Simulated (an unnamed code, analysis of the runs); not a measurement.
# From contact to tunnelling in a linear Tc chain, part 3 of 4

Aim: how does the conductance of a linear Tc chain fall as one bond is opened?

unnamed code; DFT revPBE, plane waves, PAW; relaxation of a chain's period (the session's first sound run).

So far, conductance of the junction (G₀): step 4 (transmission, stretch of the bond -0.2 Å, k-mesh 1×1×5) 5.74; step 5 (stretch of the bond 0.3 Å) 5.27; step 7 (stretch of the bond 0.7 Å) 3.12; step 8 (stretch of the bond 1.2 Å) 1.53.

**9. Transmission, stretch of the bond 1.8 Å, k-mesh 1×1×5**

Level of this step: DFT revPBE, plane waves, PAW; transmission of a junction in a chain (unnamed code).

The bond is now opened by 1.8 Å, the other bonds kept.

The cell differs from the one that the last finished run ended in (c 27.328 → 27.928 Å).

Contents of input.yaml:

```yaml
crystal:
  lattice:
    - [7.5, 0.0, 0.0]
    - [0.0, 7.5, 0.0]
    - [0.0, 0.0, 27.9276924569]
  atoms:
    - { symbol: Tc, position: [0.5, 0.5, 0.0] }
    - { symbol: Tc, position: [0.5, 0.5, 0.07796232] }
    - { symbol: Tc, position: [0.5, 0.5, 0.155924641] }
    - { symbol: Tc, position: [0.5, 0.5, 0.233886961] }
    - { symbol: Tc, position: [0.5, 0.5, 0.311849281] }
    - { symbol: Tc, position: [0.5, 0.5, 0.389811602] }
    - { symbol: Tc, position: [0.5, 0.5, 0.532226078] }
    - { symbol: Tc, position: [0.5, 0.5, 0.610188398] }
    - { symbol: Tc, position: [0.5, 0.5, 0.688150719] }
    - { symbol: Tc, position: [0.5, 0.5, 0.766113039] }
    - { symbol: Tc, position: [0.5, 0.5, 0.844075359] }
    - { symbol: Tc, position: [0.5, 0.5, 0.92203768] }
kpoints:
  mp_grid: { grid: [1, 1, 5] }
scf:
  occupations: { method: fermi_dirac, width: 0.05 }
hamiltonian:
  xc: revpbe
output:
  transmission:
    e_range: [-2, 2]
    de: 0.035
    kmesh: [1, 1]
    reduced_basis: true
    leads: [[11, 0]]
  dos: { projected: true, e_range: [-4, 3] }
  write_potential: true
  write_density: true
  volumetric_format: npy
  elf: true
```

Command:

```sh
$ dft run input.yaml --threads 4 --pin off --max-ram 8192MiB --backend cpu --events-out ev --progress --plain --runs-dir out
```

Numbers of over 12 decimals in the logs are rounded to 6 here.

The log of the run:

```text
[...]
Crystal: 12 atoms, lattice volume = 1570.933 Å³
Basis set: ecut = 500 eV, 40021 PW (Γ)
Bands: 108, of which v1, the nominal top of the filled ones, is band 90 counted from 1 (89 counted from 0)
Symmetry: 16 space group operations
[...]
k-points: 3 of 5
[...]
points     : 1, standing for a mesh of 1 x 1
[...]
filled         : 37.5 meV under the level at which it is neutral
    channels       : 6.000000e0 a spin
[...]
junction   : crystal 0 to crystal 0, -0.54 to 25.21 Å
    transmission   : 9.232054e-1 a spin
[...]
conductance    : 1.2715e14 S/m² at 300 K (1.2716e14 on every other energy)
[...]
resistance     : 6.6547e-3 Ω µm² beyond half of each lead's own
[key lines of the parts left out:]
SCF converged after 15 iterations
Free energy (F): -64787.059112 eV
Fermi energy:    -1.630708 eV
```

Run time: 31 s. Hardware: 4 threads of AMD EPYC 9R45, shared host; peak memory 3.6 GiB; 1.9 min of CPU time.

The conductance is 0.923 G₀, with 6 channels a spin open in the lead. The conductance is 0.60 times that of the last run that gave one. The lead's Hamiltonian steps by 16.6 meV, which the program lets pass, though it counts in the error estimate.

**10. Conductance and thermopower from T(E)**

This step: Landauer integrals over the computed T(E), interpolated linearly between its energies (analysis of the runs above).

Numbers from this step:

```yaml
conductance_at_300_k_interpolated_from_t_e: 0.9230 G₀
thermopower_at_300_k: -1.823 μV/K
lorenz_number_over_l0: 0.9954
```

T(E) held rigid; rough near sharp steps of T(E). Table of conductance at 300 K by shift of the leads' level:

```tsv
shift of the leads' level (eV)	conductance at 300 K (G₀)
-1.65	0.0565
-1.55	0.0625
-1.45	0.0910
-1.40	0.142
-1.30	0.267
-1.20	0.358
-1.10	0.428
-1.05	0.460
-0.95	0.522
-0.85	0.581
-0.75	0.638
-0.65	0.689
-0.60	0.713
-0.50	0.755
-0.40	0.793
-0.30	0.828
-0.20	0.862
-0.15	0.879
-0.05	0.910
0.05	0.933
0.15	0.947
0.20	0.952
0.30	0.963
0.40	0.975
0.50	0.987
0.60	0.998
0.65	1.00
0.75	1.01
0.85	1.02
0.95	1.03
1.05	1.04
1.10	1.04
1.20	1.05
1.30	1.06
1.40	1.07
1.45	1.08
1.55	1.09
1.65	1.11
```

T(E) held rigid; rough near sharp steps of T(E). Thermopower at 300 K against shift of the leads' level:

```tsv
shift of the leads' level (eV)	thermopower at 300 K (μV/K)
-1.65	-6.09
-1.55	-12.7
-1.40	-61.3
-1.30	-29.7
-1.20	-16.0
-1.10	-11.2
-0.95	-8.52
-0.85	-7.32
-0.75	-6.19
-0.65	-5.15
-0.50	-3.90
-0.40	-3.34
-0.30	-3.01
-0.15	-2.76
-0.05	-2.25
0.05	-1.39
0.15	-0.861
0.30	-0.869
0.40	-0.925
0.50	-0.892
0.65	-0.703
0.75	-0.639
0.85	-0.676
0.95	-0.652
1.10	-0.639
1.20	-0.659
1.30	-0.697
1.40	-0.752
1.55	-0.864
1.65	-0.959
```

The two levels move by half the bias each and T(E) is held rigid. Current from the zero-bias T(E) against bias:

```tsv
bias (V)	current from the zero-bias T(E) (μA)
0.000	0
0.100	7.15
0.200	14.3
0.300	21.4
0.400	28.4
0.500	35.4
0.600	42.4
0.700	49.3
0.800	56.2
0.900	63.0
1.000	69.8
1.100	76.5
1.200	83.2
1.300	89.7
1.400	96.3
1.500	103
1.600	109
1.700	115
1.800	121
1.900	128
2.000	133
```

The thermopower is -1.82 μV/K. The Lorenz ratio is 1.00, where the Wiedemann-Franz law gives 1. Moving the level by up to 0.1 eV either way gives -2.6 to -1.1 μV/K.

**11. Transmission between the leads, stretch of the bond 2.5 Å, k-mesh 1×1×5**

This step: DFT revPBE, plane waves, PAW; transmission of a junction in a chain (unnamed code).

The bond is now opened by 2.5 Å, the other bonds kept.

The cell differs from the one that the last finished run ended in (c 27.928 → 28.628 Å).

Contents of input.yaml:

```yaml
crystal:
  lattice:
    - [7.5, 0.0, 0.0]
    - [0.0, 7.5, 0.0]
    - [0.0, 0.0, 28.6276924569]
  atoms:
    - { symbol: Tc, position: [0.5, 0.5, 0.0] }
    - { symbol: Tc, position: [0.5, 0.5, 0.076055997] }
    - { symbol: Tc, position: [0.5, 0.5, 0.152111995] }
    - { symbol: Tc, position: [0.5, 0.5, 0.228167992] }
    - { symbol: Tc, position: [0.5, 0.5, 0.30422399] }
    - { symbol: Tc, position: [0.5, 0.5, 0.380279987] }
    - { symbol: Tc, position: [0.5, 0.5, 0.543664015] }
    - { symbol: Tc, position: [0.5, 0.5, 0.619720013] }
    - { symbol: Tc, position: [0.5, 0.5, 0.69577601] }
    - { symbol: Tc, position: [0.5, 0.5, 0.771832008] }
    - { symbol: Tc, position: [0.5, 0.5, 0.847888005] }
    - { symbol: Tc, position: [0.5, 0.5, 0.923944003] }
kpoints:
  mp_grid: { grid: [1, 1, 5] }
scf:
  occupations: { method: fermi_dirac, width: 0.05 }
hamiltonian:
  xc: revpbe
output:
  transmission:
    e_range: [-2, 2]
    de: 0.035
    kmesh: [1, 1]
    reduced_basis: true
    leads: [[11, 0]]
  dos: { projected: true, e_range: [-4, 3] }
  write_potential: true
  write_density: true
  volumetric_format: npy
```

The log of the run:

```text
[...]
Crystal: 12 atoms, lattice volume = 1610.308 Å³
Basis set: ecut = 500 eV, 40969 PW (Γ)
Bands: 108, of which v1, the nominal top of the filled ones, is band 90 counted from 1 (89 counted from 0)
Symmetry: 16 space group operations
[...]
k-points: 3 of 5
[...]
points     : 1, standing for a mesh of 1 x 1
[...]
filled         : 43.8 meV under the level at which it is neutral
    channels       : 6.000000e0 a spin
[...]
junction   : crystal 0 to crystal 0, -0.54 to 25.91 Å
    transmission   : 4.553183e-1 a spin
[...]
conductance    : 6.2850e13 S/m² at 300 K (6.2869e13 on every other energy)
[...]
resistance     : 1.4701e-2 Ω µm² beyond half of each lead's own
[key lines of the parts left out:]
SCF converged after 15 iterations
Free energy (F): -64786.867768 eV
Fermi energy:    -1.666283 eV
```

The job ended after 31 s (4 threads; peak memory 3.6 GiB).

The conductance is 0.456 G₀, with 6 channels a spin open in the lead. The conductance is 0.49 times that of the last run that gave one. The lead's Hamiltonian steps by 16.6 meV, which the program lets pass, though it counts in the error estimate.

**12. Transmission between the leads, stretch of the bond 3.3 Å, k-mesh 1×1×5**

The bond is now opened by 3.3 Å, the other bonds kept.

The cell differs from the one that the last finished run ended in (c 28.628 → 29.428 Å).

input.yaml, the sections that differ from step 11:

```yaml
crystal:
  lattice:
    - [7.5, 0.0, 0.0]
    - [0.0, 7.5, 0.0]
    - [0.0, 0.0, 29.4276924569]
  atoms:
    - { symbol: Tc, position: [0.5, 0.5, 0.0] }
    - { symbol: Tc, position: [0.5, 0.5, 0.073988394] }
    - { symbol: Tc, position: [0.5, 0.5, 0.147976788] }
    - { symbol: Tc, position: [0.5, 0.5, 0.221965182] }
    - { symbol: Tc, position: [0.5, 0.5, 0.295953576] }
    - { symbol: Tc, position: [0.5, 0.5, 0.36994197] }
    - { symbol: Tc, position: [0.5, 0.5, 0.556069636] }
    - { symbol: Tc, position: [0.5, 0.5, 0.63005803] }
    - { symbol: Tc, position: [0.5, 0.5, 0.704046424] }
    - { symbol: Tc, position: [0.5, 0.5, 0.778034818] }
    - { symbol: Tc, position: [0.5, 0.5, 0.852023212] }
    - { symbol: Tc, position: [0.5, 0.5, 0.926011606] }
# kpoints, scf, hamiltonian, output: as in step 11
```

The log of the run:

```text
[...]
Crystal: 12 atoms, lattice volume = 1655.308 Å³
Basis set: ecut = 500 eV, 42091 PW (Γ)
Bands: 108, of which v1, the nominal top of the filled ones, is band 90 counted from 1 (89 counted from 0)
Symmetry: 16 space group operations
[...]
k-points: 3 of 5
[...]
points     : 1, standing for a mesh of 1 x 1
[...]
filled         : 47.0 meV under the level at which it is neutral
    channels       : 6.000000e0 a spin
[...]
junction   : crystal 0 to crystal 0, -0.54 to 26.71 Å
    transmission   : 1.311779e-1 a spin
[...]
conductance    : 1.8150e13 S/m² at 300 K (1.8161e13 on every other energy)
[...]
resistance     : 5.3885e-2 Ω µm² beyond half of each lead's own
[key lines of the parts left out:]
SCF converged after 15 iterations
Free energy (F): -64786.810154 eV
Fermi energy:    -1.711563 eV
```

Elapsed: 32 s, on 4 threads; peak memory 3.7 GiB; 2 min of CPU time.

Table of transmission, one spin by energy, zero at the Fermi level:

energy (eV), transmission, one spin and a bar:
```
   -2.000      0.001 
   -1.895      0.001 
   -1.790      0.001 
   -1.685      0.001 
   -1.615      0.001 
   -1.510      0.001 
   -1.405      0.003 
   -1.300      0.010 #
   -1.195      0.015 #
   -1.090      0.021 #
   -0.985      0.027 ##
   -0.915      0.031 ##
   -0.810      0.038 ##
   -0.705      0.047 ###
   -0.600      0.057 ####
   -0.495      0.069 ####
   -0.390      0.082 #####
   -0.285      0.095 ######
   -0.215      0.105 #######
   -0.110      0.118 ########
   -0.005      0.131 #########
    0.100      0.144 #########
    0.205      0.157 ##########
    0.310      0.171 ###########
    0.415      0.185 ############
    0.485      0.195 #############
    0.590      0.211 ##############
    0.695      0.227 ###############
    0.800      0.243 ################
    0.905      0.261 #################
    1.010      0.278 ##################
    1.115      0.297 ###################
    1.185      0.309 ####################
    1.290      0.329 ######################
    1.395      0.349 #######################
    1.500      0.371 ########################
    1.605      0.393 ##########################
    1.710      0.417 ###########################
    1.815      0.440 #############################
    1.885      0.457 ##############################
```

The conductance is 0.132 G₀, with 6 channels a spin open in the lead. The conductance is 0.29 times that of the last run that gave one. The lead's Hamiltonian steps by 16.3 meV, which the program lets pass, though it counts in the error estimate.

**13. Transmission between the leads, stretch of the bond 4.2 Å, k-mesh 1×1×4**

The bond is now opened by 4.2 Å, the other bonds kept.

The cell differs from the one that the last finished run ended in (c 29.428 → 30.328 Å).

input.yaml, the sections that differ from step 12:

```yaml
crystal:
  lattice:
    - [7.5, 0.0, 0.0]
    - [0.0, 7.5, 0.0]
    - [0.0, 0.0, 30.3276924569]
  atoms:
    - { symbol: Tc, position: [0.5, 0.5, 0.0] }
    - { symbol: Tc, position: [0.5, 0.5, 0.071792726] }
    - { symbol: Tc, position: [0.5, 0.5, 0.143585451] }
    - { symbol: Tc, position: [0.5, 0.5, 0.215378177] }
    - { symbol: Tc, position: [0.5, 0.5, 0.287170903] }
    - { symbol: Tc, position: [0.5, 0.5, 0.358963628] }
    - { symbol: Tc, position: [0.5, 0.5, 0.569243646] }
    - { symbol: Tc, position: [0.5, 0.5, 0.641036372] }
    - { symbol: Tc, position: [0.5, 0.5, 0.712829097] }
    - { symbol: Tc, position: [0.5, 0.5, 0.784621823] }
    - { symbol: Tc, position: [0.5, 0.5, 0.856414549] }
    - { symbol: Tc, position: [0.5, 0.5, 0.928207274] }
kpoints:
  mp_grid: { grid: [1, 1, 4] }
# scf, hamiltonian, output: as in step 12
```

The log of the run:

```text
[...]
Crystal: 12 atoms, lattice volume = 1705.933 Å³
Basis set: ecut = 500 eV, 43367 PW (Γ)
Bands: 108, of which v1, the nominal top of the filled ones, is band 90 counted from 1 (89 counted from 0)
Symmetry: 16 space group operations
[...]
k-points: 3 of 4
[...]
points     : 1, standing for a mesh of 1 x 1
[...]
filled         : 47.9 meV under the level at which it is neutral
    channels       : 6.000000e0 a spin
[...]
junction   : crystal 0 to crystal 0, -0.54 to 27.61 Å
    transmission   : 2.664589e-2 a spin
[...]
conductance    : 3.6963e12 S/m² at 300 K (3.6993e12 on every other energy)
[...]
resistance     : 2.6933e-1 Ω µm² beyond half of each lead's own
[key lines of the parts left out:]
SCF converged after 15 iterations
Free energy (F): -64786.799824 eV
Fermi energy:    -1.768487 eV
```

Wall time 26 s (4 threads); peak memory 3.8 GiB.

The conductance is 0.0268 G₀, with 6 channels a spin open in the lead. The conductance is 0.20 times that of the last run that gave one. The lead's Hamiltonian steps by 16.1 meV, which the program lets pass, though it counts in the error estimate. The largest term of the program's error estimate is 6 %.

**14. Side by side**

Times are for 4 threads of AMD EPYC 9R45, shared host. The runs compared:

```tsv
no.	stretch of the bond (Å)	conductance at 300 K (G₀)	time	memory (GiB)
1	-0.2	5.742	25 s	3.3
2	0.3	5.274	26 s	3.3
3	0.7	3.119	31 s	3.4
4	1.2	1.534	32 s	3.5
5	1.8	0.9231	31 s	3.6
6	2.5	0.4563	31 s	3.6
7	3.3	0.1318	32 s	3.7
8	4.2	0.02683	26 s	3.8
```

The runs together. The transmission by energy, zero at the Fermi level:

```tsv
energy (eV)	-0.2	0.3	1.2	1.8	3.3	4.2
-2.000	2.57	2.13	0.229	0.0448	7.5e-4	6.7e-5
-1.790	2.58	2.23	0.259	0.0511	8.7e-4	8.0e-5
-1.615	2.50	2.31	0.297	0.0580	1.0e-3	9.3e-5
-1.405	3.15	2.68	0.590	0.129	0.00263	2.7e-4
-1.195	4.29	3.62	0.951	0.364	0.0154	0.00216
-0.985	4.76	3.96	1.07	0.501	0.0271	0.00401
-0.810	4.96	4.05	1.14	0.605	0.0381	0.00592
-0.600	5.25	4.26	1.21	0.713	0.0567	0.00936
-0.390	5.53	4.68	1.28	0.797	0.0817	0.0145
-0.215	5.67	5.05	1.39	0.857	0.105	0.0198
-0.005	5.74	5.28	1.54	0.923	0.131	0.0266
0.065	5.75	5.29	1.55	0.937	0.140	0.0291
0.205	5.74	5.22	1.49	0.952	0.157	0.0343
0.415	5.66	4.94	1.44	0.976	0.185	0.0434
0.590	5.53	4.63	1.43	0.997	0.211	0.0527
0.800	3.79	3.54	1.40	1.02	0.243	0.0659
1.010	3.77	3.52	1.41	1.04	0.278	0.0816
1.185	3.76	3.50	1.42	1.05	0.309	0.0973
1.395	3.74	3.48	1.43	1.07	0.349	0.120
1.605	3.72	3.46	1.46	1.10	0.393	0.148
1.815	3.69	3.45	1.51	1.13	0.440	0.183
```

**15. The trend**

This step: exponential fit of the tunnelling conductance (analysis of the runs above).

A straight line through the logarithm tests for exponential decay.

Table of conductance of the junction by stretch of one bond:

```tsv
stretch of one bond (Å)	conductance of the junction (G₀)
1.800	0.923
2.500	0.456
3.300	0.132
4.200	0.0268
```

Least-squares line through the logarithm of the conductance of the junction (ln values against stretch of one bond). The fit:

```tsv
slope	intercept	r.m.s. residual	points
-1.491	2.772	0.1488	4
```

By hand, from the two widest gaps: β = ln(0.132 / 0.0268) / 0.9 Å = 1.77 per Å. With G ∝ exp(−2κd), κ = 0.884 Å⁻¹, and a flat barrier of ħ²κ²/2m = 3.81 eV·Å² × κ² = 2.98 eV would give it.

(Continued in part 4 of 4.)

[Logs are printed without paths, hosts, clocks, repeated set-up lines and the standing remarks that a program may print on its own settings, such as how far it seeks lower states.]

[Hosts, paths, dates, database ids (printed as entryN), source tags and the programs' standing remarks are cut or masked in the printed files.]
